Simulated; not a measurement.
# P on Mo(110): change of the work function

Aim: the work function of Mo(110) at several coverages of P (hollow site), and the dipole that each adsorbate carries.

Program: an electronic-structure code. Level of theory: plane-wave DFT, PBE, built-in PAW. Results are calculated unless marked as measured.

Report form: the programs' logs are mostly left out.

### 1. Starting point

The cell holds 4 atoms: 4 Mo. Cell: a = 2.728 Å, b = 2.728 Å, c = 24.682 Å, α = 90.0°, β = 90.0°, γ = 70.5°. Vacuum lies along c.

### 2. The clean slab

The bare slab comes first, as the zero from which every change is counted. The two lowest layers are held at bulk places and the upper ones relax. The dipole correction removes the false field that a one-sided slab makes across the periodic vacuum, so each face gets a flat vacuum level of its own.

Input file input.yaml:

```yaml
crystal:
  lattice:
    - [2.2273863607, -1.575, 0.0]
    - [2.2273863607, 1.575, 0.0]
    - [0.0, 0.0, 24.6821590822]
  atoms:
    - { symbol: Mo, position: [0.0, 0.0, 0.3646358477] }
    - { symbol: Mo, position: [0.5, 0.5, 0.4548786159] }
    - { symbol: Mo, position: [0.0, 0.0, 0.5451213841] }
    - { symbol: Mo, position: [0.5, 0.5, 0.6353641523] }
kpoints:
  mp_grid: { grid: [12, 12, 1] }
hamiltonian:
  xc: pbe
scf:
  occupations: { method: fermi_dirac, width: 0.1 }
  convergence: { dr2_threshold: 1.0e-08 }
efield:
  axis: 3
  dipole_correction: true
  ramp_position: 0.97
  ramp_width: 0.06
relax:
  f_tol: 0.02
  max_steps: 60
  constraints: [{ sites: [0, 1] }]
output:
  write_potential: true
  write_density: true
  volumetric_format: npy
```

On the command line:

```
> dft run input.yaml --threads 4 --pin off --max-ram 16384MiB --backend cpu --events-out ev --progress --plain --runs-dir out
```

The job ended after 28 s (4 threads of Arm Neoverse V1, shared host; peak memory 0.58 GiB; 1.8 min of CPU time).

Relaxation path:

| step | energy less that of the first step (eV) | largest force component (eV/Å) |
| --- | --- | --- |
| 1 | 0.0000 | 0.6071 |
| 2 | 0.0156 | 0.8030 |
| 3 | -0.0210 | 0.1718 |
| 4 | -0.0224 | 0.0062 |

Relaxation step 2 was tried and not accepted.

The run keeps the 4 symmetry operations that it works with, so distortions that break them were not tested.

The atoms that moved most (Å):

| atom | dx | dy | dz | length |
| --- | --- | --- | --- | --- |
| Mo4 | 0.000 | 0.000 | -0.059 | 0.059 |
| Mo3 | 0.000 | 0.000 | 0.022 | 0.022 |

The relaxed structure:

```xyz
4
Lattice="2.2274 -1.5750 0.0000 2.2274 1.5750 0.0000 0.0000 0.0000 24.6822" Properties=species:S:1:pos:R:3
Mo    0.0000    0.0000    9.0000
Mo    2.2274    0.0000   11.2274
Mo    0.0000    0.0000   13.4770
Mo    2.2274    0.0000   15.6232
```

Numbers from this step:

- energy at zero smearing: -19821.6053 eV
- work function, upper face: 4.598 eV
- work function, lower face: 4.696 eV
- dipole along the normal: 0.003789 e·Å
- step between the vacuum levels: -0.09771 eV

Running mean over 2.227 Å of the planar mean; the ramp of the sawtooth is left out. Table of electron's electrostatic potential energy less the Fermi level by z:

z (Å), electron's electrostatic potential energy less the Fermi level (eV) and a bar from the least value:
```
      3.5        4.7 ##############################
      4.0        4.7 ##############################
      4.5        4.7 ##############################
      5.0        4.7 ##############################
      5.5        4.7 ##############################
      6.0        4.6 ##############################
      6.5        4.2 #############################
      7.0        3.2 ############################
      7.5       -0.1 ######################
      8.0       -6.0 #############
      8.5      -10.8 #####
      9.0      -12.4 ##
      9.5      -12.6 ##
     10.0      -12.7 ##
     10.5      -12.8 #
     11.0      -12.9 #
     11.5      -12.9 #
     12.0      -12.7 ##
     12.5      -12.7 ##
     13.0      -12.8 #
     13.5      -13.0 #
     14.0      -13.4 
     14.5      -13.7 
     15.0      -13.3 #
     15.5      -12.7 ##
     16.0      -11.5 ####
     16.5       -7.5 ##########
     17.0       -1.5 ####################
     17.5        2.6 ###########################
     18.0        4.0 #############################
     18.5        4.4 ##############################
     19.0        4.5 ##############################
     19.5        4.6 ##############################
     20.0        4.6 ##############################
     20.5        4.6 ##############################
     21.0        4.6 ##############################
     21.5        4.6 ##############################
```

The relaxation took 4 steps and lowered the energy by 0.022 eV; the largest force on the free atoms ends at 0.0062 eV/Å.

The work function of the upper face is 4.60 eV.

### 3. Adsorbate added, k-mesh 4×4×1, coverage 0.111 ML

System of this step: Mo36P (P/Mo(110)). The cell holds 37 atoms: 36 Mo and 1 P. Its edges and angles: a = 8.184 Å, b = 8.184 Å, c = 26.844 Å, α = 90.0°, β = 90.0°, γ = 70.5°. Vacuum lies along c.

The clean slab as it ended is repeated in the plane and the adsorbate is set on one face; the cell's size fixes the coverage, and the k-mesh shrinks with it to keep the sampling density about even. Adsorbate and upper layers relax, since the dipole depends on the height.

Input file input.yaml:

```yaml
crystal:
  lattice:
    - [6.6821590821, -4.725, 0.0]
    - [6.6821590821, 4.725, 0.0]
    - [0.0, 0.0, 26.8441654848]
  atoms:
    - { symbol: Mo, position: [0.0, 0.0, 0.3352683847] }
    - { symbol: Mo, position: [0.1666666667, 0.1666666667, 0.4182430766] }
    - { symbol: Mo, position: [0.0, 0.0, 0.5020460078] }
    - { symbol: Mo, position: [0.1666666667, 0.1666666667, 0.5819945442] }
    - { symbol: Mo, position: [0.0, 0.3333333333, 0.3352683847] }
    - { symbol: Mo, position: [0.1666666667, 0.5, 0.4182430766] }
    - { symbol: Mo, position: [0.0, 0.3333333333, 0.5020460078] }
    - { symbol: Mo, position: [0.1666666667, 0.5, 0.5819945442] }
[... 25 atom lines left out ...]
    - { symbol: Mo, position: [0.8333333333, 0.8333333333, 0.4182430766] }
    - { symbol: Mo, position: [0.6666666667, 0.6666666667, 0.5020460078] }
    - { symbol: Mo, position: [0.8333333333, 0.8333333333, 0.5819945442] }
    - { symbol: P, position: [0.28, 0.28, 0.6647316153] }
kpoints:
  mp_grid: { grid: [4, 4, 1] }
hamiltonian:
  xc: pbe
scf:
  occupations: { method: fermi_dirac, width: 0.1 }
  convergence: { dr2_threshold: 1.0e-08 }
efield:
  axis: 3
  dipole_correction: true
  ramp_position: 0.97
  ramp_width: 0.06
relax:
  f_tol: 0.02
  max_steps: 60
  constraints:
    - { sites: [0, 1, 4, 5, 8, 9, 12, 13, 16, 17, 20, 21, 24, 25, 28, 29, 32, 33] }
output:
  write_potential: true
  write_density: true
  volumetric_format: npy
```

Wall time 22 min (4 threads); peak memory 9.4 GiB; 89 min of CPU time.

Relaxation path:

| step | energy less that of the first step (eV) | largest force component (eV/Å) |
| --- | --- | --- |
| 1 | 0.0000 | 3.3814 |
| 2 | -0.7539 | 1.9863 |
| 3 | -1.0456 | 0.6807 |
| 4 | -1.1818 | 0.5530 |
| 5 | -1.2700 | 0.3117 |
| 6 | -1.3067 | 0.0306 |
| 7 | -1.3071 | 0.0164 |

Forces are held to the 2 operations that the run works with; a distortion that breaks them can't arise in this run.

The atoms that moved most (Å):

| atom | dx | dy | dz | length |
| --- | --- | --- | --- | --- |
| P37 | 0.713 | 0.000 | -0.498 | 0.869 |
| Mo4 | 0.052 | 0.000 | 0.088 | 0.102 |
| Mo20 | -0.052 | 0.000 | 0.086 | 0.100 |
| Mo16 | 0.000 | -0.093 | 0.018 | 0.095 |
| Mo8 | 0.000 | 0.093 | 0.018 | 0.095 |
| Mo27 | 0.000 | -0.023 | -0.034 | 0.041 |
| Mo11 | 0.000 | 0.023 | -0.034 | 0.041 |
| Mo36 | -0.001 | 0.000 | -0.035 | 0.035 |

The relaxed structure:

```cif
data_structure
_symmetry_space_group_name_H-M 'P 1'
_symmetry_Int_Tables_number 1
_cell_length_a 8.1839
_cell_length_b 8.1839
_cell_length_c 26.8442
_cell_angle_alpha 90.000
_cell_angle_beta 90.000
_cell_angle_gamma 70.529
_cell_volume 1695.11
loop_
_atom_site_label
_atom_site_type_symbol
_atom_site_fract_x
_atom_site_fract_y
_atom_site_fract_z
_atom_site_occupancy
Mo1 Mo 0.00000 0.00000 0.33527 1
Mo2 Mo 0.16667 0.16667 0.41824 1
Mo3 Mo 0.00155 0.00155 0.50251 1
Mo4 Mo 0.17059 0.17059 0.58527 1
Mo5 Mo 0.00000 0.33333 0.33527 1
Mo6 Mo 0.16667 0.50000 0.41824 1
Mo7 Mo 0.00027 0.33450 0.50252 1
Mo8 Mo 0.15684 0.50987 0.58266 1
Mo9 Mo 0.00000 0.66667 0.33527 1
Mo10 Mo 0.16667 0.83333 0.41824 1
Mo11 Mo 0.99760 0.66906 0.50078 1
Mo12 Mo 0.16772 0.83683 0.58197 1
Mo13 Mo 0.33333 0.00000 0.33527 1
Mo14 Mo 0.50000 0.16667 0.41824 1
Mo15 Mo 0.33450 0.00027 0.50252 1
Mo16 Mo 0.50987 0.15684 0.58266 1
Mo17 Mo 0.33333 0.33333 0.33527 1
Mo18 Mo 0.50000 0.50000 0.41824 1
Mo19 Mo 0.33338 0.33338 0.50182 1
Mo20 Mo 0.49612 0.49612 0.58520 1
Mo21 Mo 0.33333 0.66667 0.33527 1
Mo22 Mo 0.50000 0.83333 0.41824 1
Mo23 Mo 0.33211 0.66654 0.50250 1
Mo24 Mo 0.49884 0.82983 0.58198 1
Mo25 Mo 0.66667 0.00000 0.33527 1
Mo26 Mo 0.83333 0.16667 0.41824 1
Mo27 Mo 0.66906 0.99760 0.50078 1
Mo28 Mo 0.83683 0.16772 0.58197 1
Mo29 Mo 0.66667 0.33333 0.33527 1
Mo30 Mo 0.83333 0.50000 0.41824 1
Mo31 Mo 0.66654 0.33211 0.50250 1
Mo32 Mo 0.82983 0.49884 0.58198 1
Mo33 Mo 0.66667 0.66667 0.33527 1
Mo34 Mo 0.83333 0.83333 0.41824 1
Mo35 Mo 0.66505 0.66505 0.50252 1
Mo36 Mo 0.83329 0.83329 0.58071 1
P37 P 0.33333 0.33333 0.64618 1
```

Numbers from this step:

| Item | Value |
| --- | --- |
| energy at zero smearing | -179152.3607 eV |
| work function, upper face | 4.801 eV |
| work function, lower face | 4.671 eV |
| dipole along the normal | -0.04531 e·Å |
| step between the vacuum levels | 0.1298 eV |

Running mean over 2.227 Å of the planar mean; the ramp of the sawtooth is left out. The electron's electrostatic potential energy less the Fermi level by z:

| z (Å) | electron's electrostatic potential energy less the Fermi level (eV) |
| --- | --- |
| 3.5 | 4.67 |
| 4.0 | 4.67 |
| 4.5 | 4.67 |
| 5.0 | 4.66 |
| 5.5 | 4.63 |
| 6.0 | 4.53 |
| 6.5 | 4.21 |
| 7.0 | 3.19 |
| 7.5 | -0.148 |
| 8.0 | -5.99 |
| 8.5 | -10.8 |
| 9.0 | -12.4 |
| 9.5 | -12.6 |
| 10.0 | -12.7 |
| 10.5 | -12.8 |
| 11.0 | -12.9 |
| 11.5 | -12.9 |
| 12.0 | -12.7 |
| 12.5 | -12.7 |
| 13.0 | -12.8 |
| 13.5 | -13.0 |
| 14.0 | -13.3 |
| 14.5 | -13.5 |
| 15.0 | -13.2 |
| 15.5 | -12.8 |
| 16.0 | -11.9 |
| 16.5 | -8.46 |
| 17.0 | -2.75 |
| 17.5 | 1.43 |
| 18.0 | 3.08 |
| 18.5 | 3.97 |
| 19.0 | 4.53 |
| 19.5 | 4.73 |
| 20.0 | 4.78 |
| 20.5 | 4.80 |
| 21.0 | 4.80 |
| 21.5 | 4.80 |
| 22.0 | 4.80 |
| 22.5 | 4.80 |
| 23.0 | 4.80 |
| 23.5 | 4.80 |

The relaxation took 7 steps and lowered the energy by 1.3 eV; the largest force on the free atoms ends at 0.016 eV/Å.

The covered face has 4.80 eV, +0.20 eV against the clean one; the bare back face has moved by -0.02 eV, a measure of how thin the slab is.

### 4. Adsorbate added, k-mesh 6×6×1, coverage 0.25 ML

System of this step: Mo16P (P/Mo(110)). The cell holds 17 atoms: 16 Mo and 1 P. Its edges and angles: a = 5.456 Å, b = 5.456 Å, c = 26.844 Å, α = 90.0°, β = 90.0°, γ = 70.5°. Vacuum lies along c.

Another coverage, to see how the dipoles act on each other as their distance changes.

Input file input.yaml:

```yaml
crystal:
  lattice:
    - [4.4547727214, -3.15, 0.0]
    - [4.4547727214, 3.15, 0.0]
    - [0.0, 0.0, 26.8441654848]
  atoms:
    - { symbol: Mo, position: [0.0, 0.0, 0.3352683847] }
    - { symbol: Mo, position: [0.25, 0.25, 0.4182430766] }
    - { symbol: Mo, position: [0.0, 0.0, 0.5020460078] }
    - { symbol: Mo, position: [0.25, 0.25, 0.5819945442] }
    - { symbol: Mo, position: [0.0, 0.5, 0.3352683847] }
    - { symbol: Mo, position: [0.25, 0.75, 0.4182430766] }
    - { symbol: Mo, position: [0.0, 0.5, 0.5020460078] }
    - { symbol: Mo, position: [0.25, 0.75, 0.5819945442] }
    - { symbol: Mo, position: [0.5, 0.0, 0.3352683847] }
    - { symbol: Mo, position: [0.75, 0.25, 0.4182430766] }
    - { symbol: Mo, position: [0.5, 0.0, 0.5020460078] }
    - { symbol: Mo, position: [0.75, 0.25, 0.5819945442] }
    - { symbol: Mo, position: [0.5, 0.5, 0.3352683847] }
    - { symbol: Mo, position: [0.75, 0.75, 0.4182430766] }
    - { symbol: Mo, position: [0.5, 0.5, 0.5020460078] }
    - { symbol: Mo, position: [0.75, 0.75, 0.5819945442] }
    - { symbol: P, position: [0.42, 0.42, 0.6647316153] }
kpoints:
  mp_grid: { grid: [6, 6, 1] }
hamiltonian:
  xc: pbe
scf:
  occupations: { method: fermi_dirac, width: 0.1 }
  convergence: { dr2_threshold: 1.0e-08 }
efield:
  axis: 3
  dipole_correction: true
  ramp_position: 0.97
  ramp_width: 0.06
relax:
  f_tol: 0.02
  max_steps: 60
  constraints: [{ sites: [0, 1, 4, 5, 8, 9, 12, 13] }]
output:
  dos: { projected: true, e_range: [-8, 4] }
  write_potential: true
  write_density: true
  volumetric_format: npy
  elf: true
```

Wall time 6.2 min (4 threads); peak memory 2.9 GiB; 24 min of CPU time.

Relaxation path:

| step | energy less that of the first step (eV) | largest force component (eV/Å) |
| --- | --- | --- |
| 1 | 0.0000 | 3.5227 |
| 2 | -0.7632 | 2.1621 |
| 3 | -1.1001 | 0.7288 |
| 4 | -1.2353 | 0.5873 |
| 5 | -1.3092 | 0.3203 |
| 6 | -1.3459 | 0.1074 |
| 7 | -1.3497 | 0.0157 |

The run keeps the 2 symmetry operations that it works with, so distortions that break them were not tested.

The atoms that moved most (Å):

| atom | dx | dy | dz | length |
| --- | --- | --- | --- | --- |
| P17 | 0.713 | 0.000 | -0.498 | 0.869 |
| Mo8 | 0.001 | 0.074 | 0.011 | 0.075 |
| Mo12 | 0.001 | -0.074 | 0.011 | 0.075 |
| Mo4 | 0.031 | 0.000 | 0.058 | 0.066 |
| Mo16 | -0.027 | 0.000 | 0.060 | 0.065 |
| Mo3 | 0.001 | 0.000 | -0.047 | 0.047 |
| Mo7 | 0.001 | 0.001 | 0.024 | 0.024 |
| Mo11 | 0.001 | -0.001 | 0.024 | 0.024 |

Final coordinates:

```xyz
17
Lattice="4.4548 -3.1500 0.0000 4.4548 3.1500 0.0000 0.0000 0.0000 26.8442" Properties=species:S:1:pos:R:3
Mo    0.0000    0.0000    9.0000
Mo    2.2274    0.0000   11.2274
Mo    0.0010    0.0000   13.4297
Mo    2.2579    0.0000   15.6812
Mo    2.2274    1.5750    9.0000
Mo    4.4548    1.5750   11.2274
Mo    2.2285    1.5756   13.5007
Mo    4.4561    1.6494   15.6341
Mo    2.2274   -1.5750    9.0000
Mo    4.4548   -1.5750   11.2274
Mo    2.2285   -1.5756   13.5007
Mo    4.4561   -1.6494   15.6341
Mo    4.4548    0.0000    9.0000
Mo    6.6822    0.0000   11.2274
Mo    4.4553    0.0000   13.4704
Mo    6.6554    0.0000   15.6827
P     4.4548    0.0000   17.3466
```

This step gave:

* energy at zero smearing: -80044.3952 eV
* work function, upper face: 5.127 eV
* work function, lower face: 4.640 eV
* dipole along the normal: -0.07556 e·Å
* step between the vacuum levels: 0.4872 eV

The density of states has structure finer than the step of the table below, so its rows give means over 0.25 eV, whole bins alone (the curve runs from -8 to 1.5 eV). Peaks (eV: height): -3.760: 27.9, -3.250: 34.7, -3.190: 38.4, -2.920: 28.9, -2.680: 37.3, -2.290: 27.8, -1.950: 27.1.

The density of states by energy, zero at the Fermi level; means over each step:

| energy (eV) | density of states (states/eV a cell) |
| --- | --- |
| -7.00 | 0 |
| -6.75 | 0.0388 |
| -6.50 | 0.870 |
| -6.25 | 0.931 |
| -6.00 | 1.06 |
| -5.75 | 1.15 |
| -5.50 | 1.56 |
| -5.25 | 2.63 |
| -5.00 | 7.47 |
| -4.75 | 16.5 |
| -4.50 | 17.3 |
| -4.25 | 20.1 |
| -4.00 | 19.6 |
| -3.75 | 23.7 |
| -3.50 | 18.5 |
| -3.25 | 22.0 |
| -3.00 | 24.7 |
| -2.75 | 27.8 |
| -2.50 | 17.9 |
| -2.25 | 22.2 |
| -2.00 | 19.9 |
| -1.75 | 23.8 |
| -1.50 | 22.7 |
| -1.25 | 20.0 |
| -1.00 | 16.4 |
| -0.75 | 13.3 |
| -0.50 | 13.4 |
| -0.25 | 11.9 |
| 0.00 | 11.7 |
| 0.25 | 16.8 |
| 0.50 | 19.1 |
| 0.75 | 22.0 |
| 1.00 | 24.5 |
| 1.25 | 23.9 |

Projected DOS per atom over height of the atomic layer and energy from the Fermi level. Layers: Mo4 Mo4 Mo4 Mo4 P from below.

Ten even steps from '0' (0.00 states/eV) to '9' (1.77 states/eV), each cell a mean:
```
88881
77772
85461
62241
63242
63364
94474
96785
76675
88675
59975
66664
78774
38853
26731
01100
00000
00000
00000
00000
00000
00000
```
Columns: height of the atomic layer (Å) from 9 to 17.3 (not evenly spaced); rows upwards: energy from the Fermi level (eV) from -7.96 to 1.45.

Valence density in the ca plane at fractional y = 0.500, with atoms of Mo and P within 0.2 Å of it. It is the smooth field of the valence electrons, not physical close to the nuclei.

Ten steps, logarithmic in the rise over the least value, from '0' (0.0 e/Å³) to '9' (6.5 e/Å³), each cell a mean:
```
89986433333479996433332110000000000000000000
68864333333458875333332110000000000000000000
45543333333345543333433211000000000000000000
34433334433334433333433332110000000000000000
45543333333345543333334444321000000000000000
68874333333468875333344555431000000000000000
89986433333589996433345534542100000000000000
99996433333589997433345423542100000000000000
79985333333479985333344544532000000000000000
56654333333356754333334444421000000000000000
34443333433334443333333333210000000000000000
34443333433334443333433221100000000000000000
57754333333346764333332211000000000000000000
79985333333479986433332110000000000000000000
99996433333589997433322110000000000000000000
```
Columns run along c (16.0 Å, from fractional 0.32 to 0.91 of the cell), rows up along a (5.5 Å). Atoms in or near the plane, at fractional coordinates: Mo at (0.34, 0.00), Mo at (0.50, 0.00), Mo at (0.34, 0.50), Mo at (0.50, 0.50), P at (0.65, 0.50).

Electrostatic potential energy in the ca plane at fractional y = 0.500, with atoms of Mo and P within 0.2 Å of it. With pseudopotentials it is smooth inside the atoms' cores, unlike the true potential.

Ten even steps from '0' (-69 eV) to '9' (9 eV), each cell a mean:
```
20026999999840015899999999999999999999999999
53358999999863347999999999999999999999999999
87789998899987788999899999999999999999999999
98899998899998889999899999999999999999999999
87789998899987788999999888999999999999999999
53358999999863247999998645799999999999999999
20026999999730015899997301489999999999999999
10016899999720005899997200489999999999999999
41137999999841036899998522689999999999999999
75578999999975568999999877899999999999999999
88889998899998889999899999999999999999999999
88889998899998889999899999999999999999999999
75578999999975568999999999999999999999999999
31137999999851026899999999999999999999999999
10016899999730004899999999999999999999999999
```
Columns run along c (16.0 Å, from fractional 0.32 to 0.91 of the cell; values clipped at the 3rd and 97th percentile), rows up along a (5.5 Å). Atoms in or near the plane, at fractional coordinates: Mo at (0.34, 0.00), Mo at (0.50, 0.00), Mo at (0.34, 0.50), Mo at (0.50, 0.50), P at (0.65, 0.50).

ELF in the ca plane at fractional y = 0.500, with atoms of Mo and P within 0.2 Å of it. It is the smooth field of the valence electrons, not physical close to the nuclei.

Ten even steps from '0' (0.00) to '9' (0.93), each cell a mean:
```
76673343343267674243333310000000000000000000
57742343333236752333333321000000000000000000
33323433334323322433333333321000000000000000
33334433334433333433334566654210000000000000
33323433334323322433236788887521000000000000
57752343333236752333347767998742000000000000
76673343343267674233357402899852100000000000
85574343343376475233356300899852100000000000
67763343343257763233357635999752000000000000
35532433334224532333246888998631000000000000
33323433334433323433335677775320000000000000
33323433334433323433333455432100000000000000
35532433334224542333333322110000000000000000
67763343333257773233333211000000000000000000
85574343343376475243343310000000000000000000
```
Columns run along c (16.0 Å, from fractional 0.32 to 0.91 of the cell), rows up along a (5.5 Å). Atoms in or near the plane, at fractional coordinates: Mo at (0.34, 0.00), Mo at (0.50, 0.00), Mo at (0.34, 0.50), Mo at (0.50, 0.50), P at (0.65, 0.50).

The relaxation took 7 steps and lowered the energy by 1.3 eV; the largest force on the free atoms ends at 0.016 eV/Å.

By hand: a sheet of dipoles makes a step −p/(ε₀A) in the electron's potential. With e/ε₀ = 180.95 V·Å, p = -0.07556 e·Å and A = 28.07 Å², that is −180.95 × (-0.07556) / 28.07 = +0.487 eV, and the two vacuum levels of the run differ by +0.487 eV.

The covered face has 5.13 eV, +0.53 eV against the clean one; the bare back face has moved by -0.06 eV, a measure of how thin the slab is.

(Continued in part 2 of 2.)

[Logs are printed without paths, hosts, clocks, repeated set-up lines and the standing remarks that a program may print on its own settings, such as how far it seeks lower states.]

[Hosts, paths, dates, database ids (printed as entryN), source tags and the programs' standing remarks are cut or masked in the printed files.]

[Maps of the electrostatic potential energy from the program leave out the sawtooth potential of an applied field or a dipole correction, so their vacuum need not be flat; planar profiles and work functions include it.]
